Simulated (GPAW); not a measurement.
# CdBr2 (1T monolayer): G0W0 on several meshes in GPAW

Aim: the GW shift of CdBr2 (1T monolayer) against the k mesh.

Calculated with GPAW 26.7.0; LDA and many-body steps on it, plane waves.

**1. Set-up**

The cell holds 3 atoms: 1 Cd and 2 Br. Cell: a = 3.900 Å, b = 3.900 Å, c = 14.100 Å, α = 90.0°, β = 90.0°, γ = 120.0°. Vacuum lies along c.

As a file:

```xyz
3
Lattice="3.9001 0.0000 0.0000 -1.9500 3.3776 0.0000 0.0000 0.0000 14.1000" Properties=species:S:1:pos:R:3
Cd    0.0000    0.0000    7.0500
Br    0.0000    2.2517    8.6019
Br    1.9500    1.1259    5.4981
```

The structure was relaxed with LDA. The runs that relaxed it are not among those shown.

**2. Empty states on the mesh, 6×6×1 mesh, 311 bands**

This step: GPAW 26.7.0; DFT, LDA, plane waves, PAW.

The sums over transitions need many empty states on a uniform mesh; this step solves for them.

The input, run.py:

```python
import json
import numpy as np
from gpaw.mpi import world
from gpaw import GPAW

calc = GPAW('gs.gpw').fixed_density(kpts={'size': (6, 6, 1), 'gamma': True},
    parallel={'domain': 1, 'band': 1},
    txt='nscf.txt')
calc.diagonalize_full_hamiltonian(nbands=311)
calc.write('full.gpw', mode='all')
res = {}
kpts = calc.get_ibz_k_points()
res['kpts'] = kpts
res['eigenvalues'] = [calc.get_eigenvalues(kpt=k) for k in range(len(kpts))]
res['n_electrons'] = calc.get_number_of_electrons()

if world.rank == 0:
    with open('result.json', 'w') as f:
        json.dump(res, f, default=lambda x: x.tolist())
```

On the command line:

```
$ mpirun -n 4 gpaw python run.py
```

Numbers of over 12 decimals in the logs are rounded to 6 here.

What it wrote:

```text
Diagonalizing LCAO Hamiltonian
Converting LCAO to pw mode
convergence criteria:
- Maximum integral of absolute [eigenst]ate change: 4e-08 eV^2 / valence electron
maximum number of iterations: 100

SCF iterations
|iter     |     time |      energy | eigst |  dens |
|iter:   1|  |             | +0.52 |       |
|iter:   2|  |             | -0.48 |       |
|iter:   3|  |             | -0.77 |       |
[...]
|iter:  12|  |             | -6.87 |       |
|iter:  13|  |             | -7.28 |       |
|iter:  14|  |             | -7.58c|       |
SCF steps: 14
  __  _  _
 | _ |_)|_||  |
 |__||  | ||/\| - 26.7.0

Input parameters:
  mode=PW(ecut=450.000000),
  convergence={'density': 1e-06, 'bands': -3},
  gpts=array([20, 20, 70]),
  kpts=MonkhorstPack(size=(6, 6, 1), gamma=True),
  maxiter=100,
  nbands=20,
  occupations=Occupations(name='fermi-dirac', width=0.001, fixmagmom=False),
  parallel={'domain': 1, 'band': 1},
  xc=XC(name='LDA')
Matrix size: 4057x4057
# Writing to full.gpw (mode='all')
  [... matrices ...]

timing:  # [seconds]
  Total: 109.981  # ━━━━━━━━━━━━━━━━━━━━━━━━━━━━━━━━━━━━━━━━━━━━━━━━━━━━━━━━━
```

Run time: 1.9 min. Hardware: 4 MPI ranks of Arm Neoverse V1, shared host; peak memory 5.3 GiB; 7.7 min of CPU time.

Numbers from this step:

| Item | Value |
| --- | --- |
| gap | 3.257 eV |
| k of the valence top | 0, 0, 0 |
| k of the conduction bottom | 0, 0, 0 |
| least direct gap | 3.257 eV |
| k points computed | 7 |
| lowest point of the top converged band, above the valence top | 79.5085 eV |

On this mesh the gap is 3.257 eV.

**3. 6×6×1**

G0W0 replaces the xc potential by the self-energy, built once from these orbitals. Only a window of levels is corrected, while the sums run over the empty bands that the input names.

This step: G0W0 on LDA, plane waves, PAW.

The input, run.py:

```python
import json
import numpy as np
from gpaw.mpi import world
from gpaw.response.g0w0 import G0W0

gw = G0W0('full.gpw',
    filename='gw',
    kpts=[0],
    bands=(11, 15),
    ecut=24,
    nbands=49,
    truncation='2D',
    integrate_gamma='sphere',
    q0_correction=True,
    frequencies={'type': 'nonlinear', 'domega0': 0.15, 'omega2': 15.0},
    eta=0.1,
    nblocksmax=True)
gw.calculate()
res = {mode: {k: v for k, v in r.items() if k != 'sigma_eskwn'}
       for mode, r in gw.all_results.items()}

if world.rank == 0:
    with open('result.json', 'w') as f:
        json.dump(res, f, default=lambda x: x.tolist())
```

On the command line:

```
$ mpirun -n 4 gpaw python run.py
```

What it wrote:

```text
Using integrator: PointIntegrator
NonLinearFrequencyDescriptor(from 0.000 to 37.613 eV, 124 points)
Nonperiodic BCs:  [False False  True]
Using integrator: PointIntegrator
NonLinearFrequencyDescriptor(from 0.000 to 37.613 eV, 124 points)
Nonperiodic BCs:  [False False  True]
Applying analytical 2D correction to W:
    Evaluating Gamma point contribution to W on a 23x23x1 grid
  ___  _ _ _
 |   || | | |
 | | || | | |
 |__ ||_____|
 |___|

BZ k-points: Symmetries present (total): 12

  [... matrices ...]
36 k-points: 6 x 6 x 1 Monkhorst-Pack grid + [1/12,1/12,0.000000]
7 k-points in the irreducible part of the Brillouin zone
       k-points in crystal coordinates                weights
   0:     0.00000000    0.00000000    0.00000000          1/36
   1:     0.16666667    0.00000000    0.00000000          6/36
   2:     0.33333333   -0.16666667    0.00000000          6/36
   3:     0.33333333    0.00000000    0.00000000          6/36
   4:     0.33333333    0.33333333    0.00000000          2/36
   5:     0.50000000    0.33333333    0.00000000         12/36
   6:     0.50000000    0.50000000    0.00000000          3/36

Distributing spins, k-points and bands (1 x 1 x 4) over 1 process
Number of blocks: 4

Quasi particle states:
k-points (IBZ indices): [0]
Band range: (11, 15)
  [... matrices ...]
Computational parameters:
Plane wave cut-off: 24 eV
Number of bands: 49
Coulomb cutoff: 2D
Broadening: 0.1 eV

fxc modes: GW
Kernel: RPA
Using full-frequency real axis integration
Summing all q:

Calculating screened Coulomb potential
2D Coulomb truncation
NonLinearFrequencyDescriptor(from 0.000 to 37.613 eV, 124 points)
Removing empty qpoint cache files...

Calculating chi0 body with:
    Ground state adapter containing:
    Number of spins: 1
    Number of kpoints: 36
    Number of irreducible kpoints: 7
    Number of completely occupied states: 13
    Number of partially occupied states: 13
    Occupied states memory: 5.55419921875 M / cpu

    Linear response parametrization:
    q_c: [1.3877787807814457e-17, 1.3877787807814457e-17, 0.0]
    Number of frequency points: 124
    Planewave cutoff: 24.0
    Number of bands: 49
    Number of planewaves: 53
    Broadening (eta): 0.1
    comm.size: 4
    kncomm.size: 1
    blockcomm.size: 4

    Memory estimate of potentially large arrays:
        chi0_wGG: 1.328720 M / cpu
Integrating chi0 body.

Symmetries of q_c:
    Direct symmetries (Uq -> q): 12
    Indirect symmetries (TUq -> q): 0
In total 12 allowed symmetries.

  [... matrices ...]
7 groups of equivalent kpoints. 80.555556% reduction.

Integral kind: spectral function
Integrating chi0 head and wings.

Symmetries of q_c:
    Direct symmetries (Uq -> q): 12
    Indirect symmetries (TUq -> q): 0
In total 12 allowed symmetries.

  [... matrices ...]
7 groups of equivalent kpoints. 80.555556% reduction.

Integral kind: spectral function wings

Calculating chi0 body with:
    Ground state adapter containing:
    Number of spins: 1
    Number of kpoints: 36
    Number of irreducible kpoints: 7
    Number of completely occupied states: 13
    Number of partially occupied states: 13
[... the further q-points ...]

Results:
f:      Occupation numbers
eps:     KS-eigenvalues [eV]
vxc:     KS vxc [eV]
exx:     Exact exchange [eV]
sigma:   Self-energies [eV]
dsigma:  Self-energy derivatives
Z:       Renormalization factors
qp:      QP-energies [eV]

k-point 0 (0): (0.000, 0.000, 0.000)                GW
band       f     eps     vxc     exx   sigma  dsigma       Z      qp
                                                                   GW
  11   1.000  -3.209 -18.585 -21.787   2.423  -0.254   0.797  -3.831
  12   1.000  -3.209 -18.585 -21.787   2.423  -0.254   0.797  -3.831
  13   0.000   0.047 -13.752  -9.433  -1.856  -0.206   0.829   2.090
  14   0.000   1.891 -10.787  -6.202  -2.298  -0.183   0.845   3.823
```

Run time: 18 s. Hardware: 4 MPI ranks; peak memory 1.2 GiB; 71 s of CPU time.

This step gave:

| Property | Result |
| --- | --- |
| G0W0 gap on the points computed | 5.921 eV |
| least direct G0W0 gap on the computed points | 5.921 eV |
| Z at the valence top | 0.7974 |
| Z at the conduction bottom | 0.8293 |
| starting gap on the mesh | 3.257 eV |
| k of the valence top | 0, 0, 0 |
| k of the conduction bottom | 0, 0, 0 |

The gap on the mesh goes from 3.26 eV to 5.92 eV, a correction of +2.66 eV.

**4. Empty states on the mesh, 9×9×1 mesh, 59 bands**

This step: DFT, LDA, plane waves, PAW.

The input, run.py:

```python
import json
import numpy as np
from gpaw.mpi import world
from gpaw import GPAW

calc = GPAW('gs.gpw').fixed_density(kpts={'size': (9, 9, 1), 'gamma': True},
    nbands=68,
    convergence={'bands': 59},
    txt='nscf.txt')
calc.write('full.gpw', mode='all')
res = {}
kpts = calc.get_ibz_k_points()
res['kpts'] = kpts
res['eigenvalues'] = [calc.get_eigenvalues(kpt=k) for k in range(len(kpts))]
res['n_electrons'] = calc.get_number_of_electrons()

if world.rank == 0:
    with open('result.json', 'w') as f:
        json.dump(res, f, default=lambda x: x.tolist())
```

On the command line:

```
$ mpirun -n 4 gpaw python run.py
```

What it wrote:

```text
Diagonalizing LCAO Hamiltonian
Converting LCAO to pw mode
convergence criteria:
- Maximum integral of absolute [eigenst]ate change: 4e-08 eV^2 / valence electron
maximum number of iterations: 100

SCF iterations
|iter     |     time |      energy | eigst |  dens |
|iter:   1|  |             | +3.64 |       |
|iter:   2|  |             | +2.24 |       |
|iter:   3|  |             | +1.11 |       |
[...]
|iter:  11|  |             | -6.76 |       |
|iter:  12|  |             | -7.23 |       |
|iter:  13|  |             | -7.73c|       |
SCF steps: 13
  __  _  _
 | _ |_)|_||  |
 |__||  | ||/\| - 26.7.0

Input parameters:
  mode=PW(ecut=450.000000),
  convergence={'bands': 59},
  gpts=array([20, 20, 70]),
  kpts=MonkhorstPack(size=(9, 9, 1), gamma=True),
  maxiter=100,
  nbands=68,
  occupations=Occupations(name='fermi-dirac', width=0.001, fixmagmom=False),
  parallel={},
  xc=XC(name='LDA')
# Writing to full.gpw (mode='all')
  [... matrices ...]

timing:  # [seconds]
  Total: 0.043  # ━━━━━━━━━━━━━━━━━━━━━━━━━━━━━━━━━━━━━━━━━━━━━━━━━━━━━━━━━━━
```

Wall time 17 s (4 MPI ranks); peak memory 0.86 GiB.

This step gave:

```yaml
gap: 3.257 eV
k_of_the_valence_top: 0, 0, 0
k_of_the_conduction_bottom: 0, 0, 0
least_direct_gap: 3.257 eV
k_points_computed: 12
lowest_point_of_the_top_converged_band_above_the_valence_top: 24.69 eV
```

On this mesh the gap is 3.257 eV.

**5. 9×9×1**

This step: G0W0 on LDA, plane waves, PAW.

The input, run.py:

```python
import json
import numpy as np
from gpaw.mpi import world
from gpaw.response.g0w0 import G0W0

gw = G0W0('full.gpw',
    filename='gw',
    kpts=[0],
    bands=(11, 15),
    ecut=24,
    nbands=49,
    truncation='2D',
    integrate_gamma='sphere',
    q0_correction=True,
    frequencies={'type': 'nonlinear', 'domega0': 0.15, 'omega2': 15.0},
    eta=0.1,
    nblocksmax=True)
gw.calculate()
res = {mode: {k: v for k, v in r.items() if k != 'sigma_eskwn'}
       for mode, r in gw.all_results.items()}

if world.rank == 0:
    with open('result.json', 'w') as f:
        json.dump(res, f, default=lambda x: x.tolist())
```

On the command line:

```
$ mpirun -n 4 gpaw python run.py
```

What it wrote:

```text
Using integrator: PointIntegrator
NonLinearFrequencyDescriptor(from 0.000 to 37.613 eV, 124 points)
Nonperiodic BCs:  [False False  True]
Using integrator: PointIntegrator
NonLinearFrequencyDescriptor(from 0.000 to 37.613 eV, 124 points)
Nonperiodic BCs:  [False False  True]
Applying analytical 2D correction to W:
    Evaluating Gamma point contribution to W on a 15x15x1 grid
  ___  _ _ _
 |   || | | |
 | | || | | |
 |__ ||_____|
 |___|

BZ k-points: Symmetries present (total): 12

  [... matrices ...]
81 k-points: 9 x 9 x 1 Monkhorst-Pack grid
12 k-points in the irreducible part of the Brillouin zone
       k-points in crystal coordinates                weights
   0:     0.00000000    0.00000000    0.00000000          1/81
   1:     0.11111111    0.00000000    0.00000000          6/81
   2:     0.22222222   -0.11111111    0.00000000          6/81
[...]
9:     0.44444444    0.00000000    0.00000000          6/81
          ...
  11:     0.44444444    0.44444444    0.00000000          6/81

Distributing spins, k-points and bands (1 x 1 x 4) over 1 process
Number of blocks: 4

Quasi particle states:
k-points (IBZ indices): [0]
Band range: (11, 15)
  [... matrices ...]
Computational parameters:
Plane wave cut-off: 24 eV
Number of bands: 49
Coulomb cutoff: 2D
Broadening: 0.1 eV

fxc modes: GW
Kernel: RPA
Using full-frequency real axis integration
Summing all q:

Calculating screened Coulomb potential
2D Coulomb truncation
NonLinearFrequencyDescriptor(from 0.000 to 37.613 eV, 124 points)
Removing empty qpoint cache files...

Calculating chi0 body with:
    Ground state adapter containing:
    Number of spins: 1
    Number of kpoints: 81
    Number of irreducible kpoints: 12
    Number of completely occupied states: 13
    Number of partially occupied states: 13
    Occupied states memory: 5.55419921875 M / cpu

    Linear response parametrization:
    q_c: [0.0, 0.0, 0.0]
    Number of frequency points: 124
    Planewave cutoff: 24.0
    Number of bands: 49
    Number of planewaves: 53
    Broadening (eta): 0.1
    comm.size: 4
    kncomm.size: 1
    blockcomm.size: 4

    Memory estimate of potentially large arrays:
        chi0_wGG: 1.328720 M / cpu
Integrating chi0 body.

Symmetries of q_c:
    Direct symmetries (Uq -> q): 12
    Indirect symmetries (TUq -> q): 0
In total 12 allowed symmetries.

  [... matrices ...]
12 groups of equivalent kpoints. 85.185185% reduction.

Integral kind: spectral function
Integrating chi0 head and wings.

Symmetries of q_c:
    Direct symmetries (Uq -> q): 12
    Indirect symmetries (TUq -> q): 0
In total 12 allowed symmetries.

  [... matrices ...]
12 groups of equivalent kpoints. 85.185185% reduction.

Integral kind: spectral function wings

Calculating chi0 body with:
    Ground state adapter containing:
    Number of spins: 1
    Number of kpoints: 81
    Number of irreducible kpoints: 12
    Number of completely occupied states: 13
    Number of partially occupied states: 13
    Occupied states memory: 5.55419921875 M / cpu

[... the further q-points ...]

Results:
f:      Occupation numbers
eps:     KS-eigenvalues [eV]
vxc:     KS vxc [eV]
exx:     Exact exchange [eV]
sigma:   Self-energies [eV]
dsigma:  Self-energy derivatives
Z:       Renormalization factors
qp:      QP-energies [eV]

k-point 0 (0): (0.000, 0.000, 0.000)                GW
band       f     eps     vxc     exx   sigma  dsigma       Z      qp
                                                                   GW
  11   1.000  -3.209 -18.585 -21.780   2.424  -0.256   0.796  -3.824
  12   1.000  -3.209 -18.585 -21.780   2.424  -0.256   0.796  -3.824
  13   0.000   0.047 -13.752  -9.443  -1.858  -0.192   0.839   2.104
  14   0.000   1.891 -10.787  -6.210  -2.299  -0.188   0.842   3.807
```

Run time: 51 s. Hardware: 4 MPI ranks; peak memory 1.9 GiB; 3.4 min of CPU time.

Numbers from this step:

```yaml
g0w0_gap_on_the_points_computed: 5.928 eV
least_direct_g0w0_gap_on_the_computed_points: 5.928 eV
z_at_the_valence_top: 0.7964
z_at_the_conduction_bottom: 0.8391
starting_gap_on_the_mesh: 3.257 eV
k_of_the_valence_top: 0, 0, 0
k_of_the_conduction_bottom: 0, 0, 0
```

Against G0W0 in GPAW (6×6×1 mesh, 49 bands, screening to 24 eV, full frequency, Hilbert transform), the gap moves by +0.007 eV.

**6. The runs together**

Times are wall times on 4 MPI ranks of Arm Neoverse V1, shared host, good to a factor of about two.

```tsv
run	mesh	bands	screening cutoff (eV)	DFT gap (eV)	gap on the mesh (eV)	direct (eV)	time
6×6×1	6×6×1	49	24	3.257	5.921	5.921	18 s
9×9×1	9×9×1	49	24	3.257	5.928	5.928	51 s
```

**7. Outcome**

```json
{
 "6×6×1": "5.921 eV",
 "9×9×1": "5.928 eV",
 "known limits": "not at the basis limit; no spin-orbit coupling"
}
```

**Reading.** 9×9×1: +0.007 eV against 6×6×1. Bands and cutoff are finite, so the gap is not at the basis limit. The miss can reach some tenths of an eV and take either sign; the mesh is an error of its own. These stock PAW sets were not made for GW; the filled d or f shell of Br lies in the frozen core, which bears on start and correction. In the G0W0 runs levels were corrected at 1 k point alone, so a gap called «on the mesh» is the least over those, and an edge elsewhere would be missed. Mesh or cutoff lie under what a gap needs, so these runs test behaviour and cost; their gaps are not to be quoted. The many-body steps are scalar-relativistic: spin-orbit coupling is not in them.

[Paths, hosts, dates, memory and timing lines, banners, echoed tables and standing remarks are left out of the program output.]

[Logs are printed without paths, hosts, clocks, repeated set-up lines and the standing remarks that a program may print on its own settings, such as how far it seeks lower states.]

[Runs of the session that timed out or met a known fault of the program may be left out.]

[Hosts, paths, dates, database ids (printed as entryN), source tags and the programs' standing remarks are cut or masked in the printed files.]
